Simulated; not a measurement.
## Simulated STM of Fe monolayer on Os(0001), started ferromagnetic

What would an STM show on Fe monolayer on Os(0001), started ferromagnetic at several biases?

Main program and level: unnamed code; plane-wave DFT, PBE, built-in PAW, in the first sound run; inputs show where later runs differ.

In doubt: warnings of the run leave room for a lower electronic state, so energies may not be the lowest and differences between runs may mislead.

## (1) The starting structure

The cell holds 10 atoms: 8 Os and 2 Fe. Its edges and angles: a = 5.480 Å, b = 2.740 Å, c = 25.545 Å, α = 90.0°, β = 90.0°, γ = 60.0°. Vacuum lies along c.

## (2) Relaxing the slab

The structure is relaxed first, because levels and dipoles at a surface follow the positions of the outer atoms.

Contents of input.yaml:

```yaml
crystal:
  lattice:
    - [5.48, 0.0, 0.0]
    - [1.37, 2.3729096064, 0.0]
    - [0.0, 0.0, 25.5447585]
  atoms:
    - { symbol: Os, position: [0.0, 0.0, 0.3327492801] }
    - { symbol: Os, position: [0.5, 0.0, 0.3327492801] }
    - { symbol: Os, position: [0.33333333, 0.66666667, 0.4174331889] }
    - { symbol: Os, position: [0.83333333, 0.66666667, 0.4174331889] }
    - { symbol: Os, position: [0.0, 0.0, 0.5021170977] }
    - { symbol: Os, position: [0.5, 0.0, 0.5021170977] }
    - { symbol: Os, position: [0.33333333, 0.66666667, 0.5868010066] }
    - { symbol: Os, position: [0.83333333, 0.66666667, 0.5868010066] }
    - { symbol: Fe, position: [0.0, 0.0, 0.6672507199], spin: 3.0 }
    - { symbol: Fe, position: [0.5, 0.0, 0.6672507199], spin: 3.0 }
magnetization:
  spin_polarized: true
kpoints:
  mp_grid: { grid: [6, 12, 1] }
hamiltonian:
  xc: pbe
scf:
  occupations: { method: fermi_dirac, width: 0.1 }
  convergence: { dr2_threshold: 1.0e-08 }
efield:
  axis: 3
  dipole_correction: true
  ramp_position: 0.97
  ramp_width: 0.06
relax:
  f_tol: 0.015
  max_steps: 90
  constraints: [{ sites: [0, 1, 2, 3] }]
output:
  write_potential: true
  write_density: true
  volumetric_format: npy
```

The run is started by

```sh
> dft run input.yaml --threads 4 --pin off --max-ram 6144MiB --backend cpu --events-out ev --progress --plain --runs-dir out
```

Numbers of over 12 decimals in the logs are rounded to 6 here.

What it wrote:

```text
Engine: dft, aarch64-unknown-linux-gnu
Pseudopotentials: kind: paw
Pseudopotential: Os, paw, valence charge 16, recommended cutoff 420 eV (normal), Os.paw
Pseudopotential: Fe, paw, valence charge 16, recommended cutoff 420 eV (normal), Fe.paw
Functional definition: PBE
  parameter kappa = 0.804
  parameter beta = 0.066725
  exchange = pbe_x(kappa = kappa, mu = beta*pi^2/3)
  correlation = pbe_c(beta = beta)
Crystal: 10 atoms, lattice volume = 332.172 Å³
Basis set: ecut = 420 eV, 6471 PW (Γ), exchange–correlation on 80×40×360 points (8 copies of the dense FFT grid, shifted against one another)
Bands: 100, of which v1, the nominal top of the filled ones, is band 80 counted from 1 (79 counted from 0)
Symmetry: 4 space group operations
k-points: 25 of 72 (time reversal used)
Non-local potential: Os, projectors of the file, l = 0: 3, l = 1: 2, l = 2: 2, l = 3: 1
Non-local potential: Fe, projectors of the file, l = 0: 3, l = 1: 2, l = 2: 3, l = 3: 1
PAW form: soft (Blöchl's): semilocal exchange-correlation on the pseudo side does not see the compensation charge
PAW one-centre angular grid: Os, 590 points (default); XC on 64 Gauss nodes
PAW one-centre angular grid: Fe, 590 points (default); XC on 64 Gauss nodes
Initial density: superposition of atomic densities (neutral atoms: chi_scale 0, normalization atom)
Starting moments: Σ|m| = 6 μB on 2 of 10 sites
Initial wavefunctions: pseudopotential atomic-orbital guess
Functional: x = pbe(κ = 0.804, μ = 0.219515), c = pbe(β = 0.066725)
SCF iter   1: F=—  HF=-100033.877114 eV  |F-HF|=—  |Δ(HF+E_count)|=         —  Δρ=2.30e-2 (↑1.84e-2 ↓2.30e-2)  dr2=1.81e1  dr2_m=1.68e-1  M=5.732 μB ∫|m|=6.254 μB  β_m=1.00  ethr=3.10e-3  p=-0.000 e·Å  D=-1.48e-6 V/Å  ΔV_dip=0.00 eV  dr2_dipole=9.79e-1  V_vac-E_F(+/−)=6.84/6.84 eV  ⟨swp⟩=8.0  Hψ=22074  notcnv=0  defer=14
Mixer restart at iter 1: flushing history
efield: sawtooth ramp at fractional position 0.9700 (set: `efield.ramp_position`, or a place that a band, a saddle search or an elastic batch's reference lends), width 0.0600; the density the first Hamiltonian is built on has a dipole p = -0.000 e·Å; the dipole correction subtracts the counter field D = -1.48e-6 V/Å, which shifts the + side's vacuum level by +0.00 eV against the − side's; the planar-averaged density in the ramp window peaks in size at 1.6e-5 e/Å³
preconditioner: auto → LDOS  [metal: Δε(μ)=0.007 eV  Ē_g=5.954 eV  σ=0.100 eV  W_gap=0.02  n_scr=66 (ndim 8)  ℏωp=18.2 eV  f_vac=0.521  D(μ)=10.49/eV (n_scr^D=62)]
spin=Collinear: LDOS preconditioning applied to the charge; magnetization (m = ρ↑ − ρ↓) channel mixes plain (no charge-response kernel on spin).
SCF iter   2: F=—  HF=-100032.634447 eV  |F-HF|=—  |Δ(HF+E_count)|=    1.24e0  Δρ=1.16e-2 (↑1.11e-2 ↓1.16e-2)  dr2=6.95e0  dr2_m=4.75e-3  M=5.573 μB ∫|m|=6.338 μB  β_m=0.42  ethr=3.10e-3  p=0.015 e·Å  D=8.14e-3 V/Å  ΔV_dip=-0.21 eV  dr2_dipole=1.97e-1  V_vac-E_F(+/−)=6.21/6.42 eV  ⟨swp⟩=2.3  Hψ=8378  notcnv=0  defer=49
density mixer auto → msr1: a metal under ldos (density of states about μ 1.94 of a free-electron gas's, 66 screened modes)
SCF iter   3: F=—  HF=-100032.380791 eV  |F-HF|=—  |Δ(HF+E_count)|=   2.54e-1  Δρ=7.94e-3 (↑7.94e-3 ↓4.19e-3)  dr2=8.98e-1  dr2_m=6.30e-2  M=5.395 μB ∫|m|=6.362 μB  β_m=0.56  ethr=3.10e-3  p=0.040 e·Å  D=2.20e-2 V/Å  ΔV_dip=-0.56 eV  dr2_dipole=7.04e-2  V_vac-E_F(+/−)=5.31/5.87 eV  ⟨swp⟩=2.6  Hψ=7852  notcnv=0  defer=49
SCF iter   4: F=—  HF=-100032.452778 eV  |F-HF|=—  |Δ(HF+E_count)|=   7.20e-2  Δρ=3.50e-3 (↑3.50e-3 ↓2.85e-3)  dr2=1.08e-1  dr2_m=2.45e-2  M=5.281 μB ∫|m|=6.224 μB  β_m=0.66  ethr=5.61e-4  p=0.048 e·Å  D=2.61e-2 V/Å  ΔV_dip=-0.67 eV  dr2_dipole=2.20e-2  V_vac-E_F(+/−)=4.91/5.58 eV  ⟨swp⟩=2.0  Hψ=6915  notcnv=0  defer=56
SCF iter   5: F=—  HF=-100032.489383 eV  |F-HF|=—  |Δ(HF+E_count)|=         —  Δρ=4.14e-3 (↑3.35e-3 ↓4.14e-3)  dr2=8.82e-2  dr2_m=4.18e-2  M=5.020 μB ∫|m|=5.930 μB  β_m=0.66  ethr=6.77e-5  p=0.055 e·Å  D=3.02e-2 V/Å  ΔV_dip=-0.77 eV  dr2_dipole=3.91e-2  V_vac-E_F(+/−)=4.65/5.42 eV  ⟨swp⟩=2.0  Hψ=7724  notcnv=0  defer=55
SCF iter   6: F=—  HF=-100032.484555 eV  |F-HF|=—  |Δ(HF+E_count)|=   4.83e-3  Δρ=1.67e-3 (↑7.79e-4 ↓1.67e-3)  dr2=6.63e-3  dr2_m=4.29e-3  M=5.034 μB ∫|m|=5.933 μB  β_m=0.78  ethr=5.51e-5  p=0.054 e·Å  D=2.95e-2 V/Å  ΔV_dip=-0.75 eV  dr2_dipole=8.61e-4  V_vac-E_F(+/−)=4.63/5.38 eV  ⟨swp⟩=1.6  Hψ=5409  notcnv=0  defer=55
SCF iter   7: F=—  HF=-100032.485785 eV  |F-HF|=—  |Δ(HF+E_count)|=   1.23e-3  Δρ=1.01e-3 (↑1.01e-3 ↓3.05e-4)  dr2=4.68e-3  dr2_m=9.69e-4  M=5.010 μB ∫|m|=5.904 μB  β_m=0.68  ethr=4.14e-6  p=0.057 e·Å  D=3.09e-2 V/Å  ΔV_dip=-0.79 eV  dr2_dipole=1.45e-3  V_vac-E_F(+/−)=4.57/5.36 eV  ⟨swp⟩=2.7  Hψ=9436  notcnv=0  defer=56
SCF iter   8: F=—  HF=-100032.485032 eV  |F-HF|=—  |Δ(HF+E_count)|=   7.53e-4  Δρ=1.72e-4 (↑1.64e-4 ↓1.72e-4)  dr2=3.03e-4  dr2_m=7.27e-6  M=5.015 μB ∫|m|=5.906 μB  β_m=0.63  ethr=2.92e-6  p=0.057 e·Å  D=3.09e-2 V/Å  ΔV_dip=-0.79 eV  dr2_dipole=3.12e-5  V_vac-E_F(+/−)=4.56/5.35 eV  ⟨swp⟩=2.3  Hψ=8844  notcnv=0  defer=55
SCF iter   9: F=—  HF=-100032.485001 eV  |F-HF|=—  |Δ(HF+E_count)|=   3.13e-5  Δρ=5.04e-5 (↑3.40e-5 ↓5.04e-5)  dr2=5.51e-5  dr2_m=2.50e-6  M=5.010 μB ∫|m|=5.901 μB  β_m=0.64  ethr=1.89e-7  p=0.057 e·Å  D=3.13e-2 V/Å  ΔV_dip=-0.80 eV  dr2_dipole=7.93e-6  V_vac-E_F(+/−)=4.55/5.35 eV  ⟨swp⟩=3.0  Hψ=10354  notcnv=0  defer=56
SCF iter  10: F=—  HF=-100032.485007 eV  |F-HF|=—  |Δ(HF+E_count)|=   5.87e-6  Δρ=2.82e-5 (↑1.45e-5 ↓2.82e-5)  dr2=6.21e-6  dr2_m=5.94e-7  M=5.010 μB ∫|m|=5.902 μB  β_m=0.66  ethr=3.45e-8  p=0.058 e·Å  D=3.15e-2 V/Å  ΔV_dip=-0.80 eV  dr2_dipole=4.86e-8  V_vac-E_F(+/−)=4.55/5.35 eV  ⟨swp⟩=2.0  Hψ=7044  notcnv=0  defer=56
SCF iter  11: F=—  HF=-100032.485009 eV  |F-HF|=—  |Δ(HF+E_count)|=   2.09e-6  Δρ=1.26e-5 (↑1.26e-5 ↓8.77e-6)  dr2=1.25e-6  dr2_m=2.38e-7  M=5.010 μB ∫|m|=5.902 μB  β_m=0.70  ethr=3.88e-9  p=0.058 e·Å  D=3.16e-2 V/Å  ΔV_dip=-0.81 eV  dr2_dipole=6.62e-7  V_vac-E_F(+/−)=4.54/5.35 eV  ⟨swp⟩=2.9  Hψ=10141  notcnv=0  defer=56
SCF iter  12: F=—  HF=-100032.485009 eV  |F-HF|=—  |Δ(HF+E_count)|=   2.86e-7  Δρ=4.45e-6 (↑4.45e-6 ↓2.36e-6)  dr2=1.36e-7  dr2_m=1.40e-8  M=5.009 μB ∫|m|=5.902 μB  β_m=0.70  ethr=7.81e-10  p=0.058 e·Å  D=3.17e-2 V/Å  ΔV_dip=-0.81 eV  dr2_dipole=2.67e-9  V_vac-E_F(+/−)=4.54/5.35 eV  ⟨swp⟩=2.5  Hψ=7855  notcnv=0  defer=56
[...]
SCF iter   5: F=—  HF=-100032.488725 eV  |F-HF|=—  |Δ(HF+E_count)|=   1.20e-6  Δρ=3.63e-5 (↑3.63e-5 ↓1.49e-5)  dr2=2.88e-6  dr2_m=1.68e-6  M=4.965 μB ∫|m|=5.859 μB  β_m=0.71  ethr=3.45e-8  p=0.058 e·Å  D=3.16e-2 V/Å  ΔV_dip=-0.81 eV  dr2_dipole=1.07e-7  V_vac-E_F(+/−)=4.54/5.35 eV  ⟨swp⟩=2.4  Hψ=8946  notcnv=0  defer=54
SCF iter   6: F=—  HF=-100032.488725 eV  |F-HF|=—  |Δ(HF+E_count)|=   2.20e-8  Δρ=1.14e-5 (↑1.14e-5 ↓9.18e-6)  dr2=1.25e-6  dr2_m=1.72e-8  M=4.965 μB ∫|m|=5.859 μB  β_m=0.58  ethr=1.80e-9  p=0.058 e·Å  D=3.17e-2 V/Å  ΔV_dip=-0.81 eV  dr2_dipole=6.76e-9  V_vac-E_F(+/−)=4.54/5.35 eV  ⟨swp⟩=3.0  Hψ=11101  notcnv=0  defer=54
SCF iter   7: F=—  HF=-100032.488725 eV  |F-HF|=—  |Δ(HF+E_count)|=   1.80e-7  Δρ=3.21e-6 (↑2.94e-6 ↓3.21e-6)  dr2=2.41e-7  dr2_m=5.76e-9  M=4.965 μB ∫|m|=5.859 μB  β_m=0.57  ethr=7.84e-10  p=0.058 e·Å  D=3.17e-2 V/Å  ΔV_dip=-0.81 eV  dr2_dipole=8.55e-8  V_vac-E_F(+/−)=4.54/5.35 eV  ⟨swp⟩=2.0  Hψ=7860  notcnv=0  defer=54
SCF iter   8: F=—  HF=-100032.488725 eV  |F-HF|=—  |Δ(HF+E_count)|=   2.65e-9  Δρ=2.06e-6 (↑9.91e-7 ↓2.06e-6)  dr2=9.65e-8  dr2_m=5.38e-9  M=4.965 μB ∫|m|=5.859 μB  β_m=0.78  ethr=1.51e-10  p=0.058 e·Å  D=3.17e-2 V/Å  ΔV_dip=-0.81 eV  dr2_dipole=4.80e-8  V_vac-E_F(+/−)=4.54/5.35 eV  ⟨swp⟩=2.2  Hψ=7296  notcnv=0  defer=54
SCF iter   9: F=—  HF=-100032.488725 eV  |F-HF|=—  |Δ(HF+E_count)|=   5.05e-8  Δρ=1.34e-6 (↑1.34e-6 ↓7.09e-7)  dr2=3.10e-8  dr2_m=1.14e-9  M=4.965 μB ∫|m|=5.859 μB  β_m=0.59  ethr=6.03e-11  p=0.058 e·Å  D=3.17e-2 V/Å  ΔV_dip=-0.81 eV  dr2_dipole=1.08e-8  V_vac-E_F(+/−)=4.54/5.35 eV  ⟨swp⟩=2.6  Hψ=7793  notcnv=0  defer=54
SCF iter  10: F=—  HF=-100032.488725 eV  |F-HF|=—  |Δ(HF+E_count)|=   1.46e-9  Δρ=7.85e-7 (↑7.85e-7 ↓4.31e-7)  dr2=5.77e-9  dr2_m=5.34e-10  M=4.965 μB ∫|m|=5.859 μB  β_m=0.56  ethr=1.94e-11  p=0.058 e·Å  D=3.17e-2 V/Å  ΔV_dip=-0.81 eV  dr2_dipole=1.91e-9  V_vac-E_F(+/−)=4.54/5.35 eV  ⟨swp⟩=2.1  Hψ=7110  notcnv=0  defer=54
SCF iter  11: F=-100032.488725 eV  HF=-100032.488725 eV  |F-HF|=4.37e-11  |Δ(HF+E_count)|=   1.44e-9  Δρ=2.04e-7 (↑1.50e-7 ↓2.04e-7)  dr2=5.28e-10  dr2_m=5.88e-11  M=4.965 μB ∫|m|=5.859 μB  ethr=3.61e-12  p=0.058 e·Å  D=3.17e-2 V/Å  ΔV_dip=-0.81 eV  dr2_dipole=1.82e-10  V_vac-E_F(+/−)=4.54/5.35 eV  ⟨swp⟩=7.2  Hψ=30382  notcnv=0
SCF 4 converged in 11 iterations: F = -100032.488725 eV  dr2 = 5.28e-10
relax step   4: F+E_penalty+E_count = -100032.48872499 eV  Δ(F+E_penalty+E_count) = -2.602e-4 eV  max|allowed force component| = 7.697e-3 eV/Å  Δτ_max = 0.0079 Å  (11 SCF iters, accepted)
NSCF: frozen V_eff on 25 k-points
the band table was solved once a step of the walk had ended and its energy, with any forces and stress, was formed, with the checks that follow a solve (22865 applications of the Hamiltonian). They found nothing against the state; the energy, forces and stress were not computed again (output.eigenvalues in the input reference)
WARN: The output density's exchange-correlation potential varies sharply where the density is thin. Do not read a vacuum level from v_tot or v_xc, or from such a field of the output density. On a cell that repeats whose density bears no net charge and no dipole along the vacuum's axis use v_es (v_loc + v_h of the components); under efield.dipole_correction with no amplitude use v_es + v_field, which holds any externa [...]
WARN: an SCF from antiferromagnetic starting moments (0.00, 0.00, 0.00, 0.00, 0.00, 0.00, 0.00, 0.00, -3.00, 3.00 Bohr magnetons, atom by atom) was not made, by what the run has read of turns of its moments that order reads lower: the deck asks for what bars it, or types moments that do (magnetization.spin_polarized, in the input reference, names some of the keys), or the run goes by scf.lower_state_search: light, the default, which as a rule tries one only behind a close that has lost an order of both signs, or on which an open d or half-filled 4f shell of a PAW file has lost a moment that was set nearer to Hund's than to what is left; [rest of the remark cut]
SCF converged after 11 iterations
Magnetization: 4.9651 μB (82.4826 up, 77.5174 down)
Absolute magnetization: 5.8636 μB (∫|ρ↑−ρ↓|, with the PAW one-centre terms)
Spin contamination: 0.7727 ħ² per cell (⟨S²⟩ above its minimum at these occupations)
Per-site moments (μB) at R_I (Å): [(0.0038686, 1.105477), (0.0038686, 1.105477), (0.026139, 1.105477), (0.026139, 1.105477), (-0.045186, 1.107300), (-0.045186, 1.107300), (-0.084212, 1.066127), (-0.084212, 1.066127), (2.558927, 1.066127), (2.558927, 1.066127)]
Free energy (F): -100032.488725 eV
Harris-Foulkes:  -100032.488725 eV  (|F-HF|=4.37e-11)
Internal energy: -100032.150362 eV  (E = F + TS)
E sigma→0 (E₀):  -100032.319543 eV
Entropy (-TS):   -0.338363 eV (-33.836 meV/atom)
Fermi energy:    7.178793 eV
Dipole field:    D = 0.031678 V/Å  (p = 0.058152 e·Å, saw-weighted, corrected)
Work function:   Φ+ = 4.5414 eV   Φ− = 5.3507 eV
Levels:          The Fermi level and band energies are counted from a zero that moves with the ramp; work functions are not
--- Per-component energies (eV) ---
  E_band       = -3690.616790
  E_kinetic    = 5180.011680
  E_local      = -270718.171046  (includes V_loc(G=0)·N_el)
  E_nonlocal   = 429.820923
  E_hartree    = 133130.616788
  E_xc         = -2360.152518
  E_vxc        = -2563.364976  (∫ρ·V_xc dr)
  E_paw        = -74830.558155  (= ΣΔE_a)
  E_vpaw       = -2279.940579  (= ΣTr[D̂ρ^β])
  E_aug_tail   = 0.001126  (compensation charges beyond the density's cutoff)
  E_efield     = 0.000921  (sawtooth field / dipole correction)
  E_vefield    = -0.202919  (∫n·V_field dr)
  E_ewald      = 109136.279918
  E_smearing   = -0.338363  (= −TS)
  E_closure    = -0.000000  (closes the sum)
  Σ components = -100032.488725   (vs F -100032.488725, Δ=0.00e0)
--- Forces (eV/Å), atoms counted from 1 ---
  atom   1  Os    -0.00000008     0.00000004     0.67932310
  atom   2  Os    -0.00000008     0.00000004     0.67932310
  atom   3  Os     0.00000009    -0.00000005    -0.67574841
  atom   4  Os     0.00000009    -0.00000005    -0.67574841
  atom   5  Os    -0.00000000     0.00000000     0.00432930
  atom   6  Os    -0.00000000     0.00000000     0.00432930
  atom   7  Os    -0.00000005     0.00000003    -0.00020650
  atom   8  Os    -0.00000005     0.00000003    -0.00020650
  atom   9  Fe     0.00000004    -0.00000003    -0.00769675
  atom  10  Fe     0.00000004    -0.00000003    -0.00769675
  max |Σ_I F_I| component: 1.49e-6 eV/Å
--- Band table (eV; the first three rows and the last of 50) ---
  k-point 0 ↑: bands = [... 76 lower, 5.9278, 6.4048, 6.5051, 6.5051, 6.8197, 7.1131, 7.5095, 7.5978, ... 16 higher]
  k-point 1 ↑: bands = [... 76 lower, 5.9272, 6.1508, 6.1750, 6.4463, 6.6633, 6.7765, 7.0674, 7.2097, ... 16 higher]
  k-point 2 ↑: bands = [... 76 lower, 5.6531, 5.7664, 5.8220, 5.8980, 6.4469, 6.4726, 6.5225, 6.9070, ... 16 higher]
  k-point 24 ↓: bands = [... 76 lower, 7.4312, 7.4312, 7.5299, 7.5299, 8.3120, 8.3120, 8.7678, 8.7678, ... 16 higher]
--- Relaxed structure (4 steps of the walk, 3 accepted, 0 SCFs on fresh bases) ---
  F+E_penalty+E_count = -100032.48872499 eV   max|allowed force component| = 7.697e-3 eV/Å
  atoms:
    - { symbol: Os, position: [0.0, 0.0, 0.332749] }
    - { symbol: Os, position: [0.500000, 0.0, 0.332749] }
    - { symbol: Os, position: [0.333333, 0.66666667, 0.417433] }
    - { symbol: Os, position: [0.833333, 0.66666667, 0.417433] }
    - { symbol: Os, position: [-3.0355754341714364e-9, 3.0355754341714364e-9, 0.502331] }
    - { symbol: Os, position: [0.500000, 3.0355754341714368e-9, 0.502331] }
    - { symbol: Os, position: [0.333333, 0.666667, 0.587691] }
    - { symbol: Os, position: [0.833333, 0.666667, 0.587691] }
    - { symbol: Fe, position: [-8.391859839926415e-9, 8.391859839926417e-9, 0.667702] }
    - { symbol: Fe, position: [0.500000, 8.391859839926415e-9, 0.667702] }
```

Run time: 3.5 min. Hardware: 4 threads of Arm Neoverse V2, shared host; peak memory 1.7 GiB; 14 min of CPU time.

Step by step:

```tsv
step	energy less that of the first step (eV)	largest force component (eV/Å)
1	0.0000	0.2041
2	0.0015	0.1198
3	-0.0035	0.0377
4	-0.0037	0.0077
```

Relaxation step 2 was tried and not accepted.

The run keeps the 4 symmetry operations that it works with, so distortions that break them were not tested.

The atoms that moved most (Å):

```tsv
atom	dx	dy	dz	length
Os7	0.000	0.000	0.023	0.023
Os8	0.000	0.000	0.023	0.023
Fe9	0.000	0.000	0.012	0.012
Fe10	0.000	0.000	0.012	0.012
Os5	0.000	0.000	0.005	0.005
Os6	0.000	0.000	0.005	0.005
```

Final coordinates:

```cif
data_structure
_symmetry_space_group_name_H-M 'P 1'
_symmetry_Int_Tables_number 1
_cell_length_a 5.4800
_cell_length_b 2.7400
_cell_length_c 25.5448
_cell_angle_alpha 90.000
_cell_angle_beta 90.000
_cell_angle_gamma 60.000
_cell_volume 332.17
loop_
_atom_site_label
_atom_site_type_symbol
_atom_site_fract_x
_atom_site_fract_y
_atom_site_fract_z
_atom_site_occupancy
Os1 Os 0.00000 0.00000 0.33275 1
Os2 Os 0.50000 0.00000 0.33275 1
Os3 Os 0.33333 0.66667 0.41743 1
Os4 Os 0.83333 0.66667 0.41743 1
Os5 Os 0.00000 0.00000 0.50233 1
Os6 Os 0.50000 0.00000 0.50233 1
Os7 Os 0.33333 0.66667 0.58769 1
Os8 Os 0.83333 0.66667 0.58769 1
Fe9 Fe 0.00000 0.00000 0.66770 1
Fe10 Fe 0.50000 0.00000 0.66770 1
```

This step gave:

```yaml
energy_at_zero_smearing: -100032.3195 eV
total_moment: 4.965 μB
work_function_upper_face: 4.541 eV
work_function_lower_face: 5.351 eV
dipole_along_the_normal: 0.05815 e·Å
step_between_the_vacuum_levels: -0.8092 eV
```

Site moment by atom:

```tsv
atom	site moment (μB)
Os1	0.00
Os2	0.00
Os3	0.03
Os4	0.03
Os5	-0.05
Os6	-0.05
Os7	-0.08
Os8	-0.08
Fe9	2.56
Fe10	2.56
```

The relaxation took 4 steps and lowered the energy by 0.0037 eV; the largest force on the free atoms ends at 0.0077 eV/Å.

The work function of the upper face is 4.54 eV.

(Continued in part 2 of 3.)

[Logs are printed without paths, hosts, clocks, repeated set-up lines and the standing remarks that a program may print on its own settings, such as how far it seeks lower states.]

[Hosts, paths, dates, database ids (printed as entryN), source tags and the programs' standing remarks are cut or masked in the printed files.]
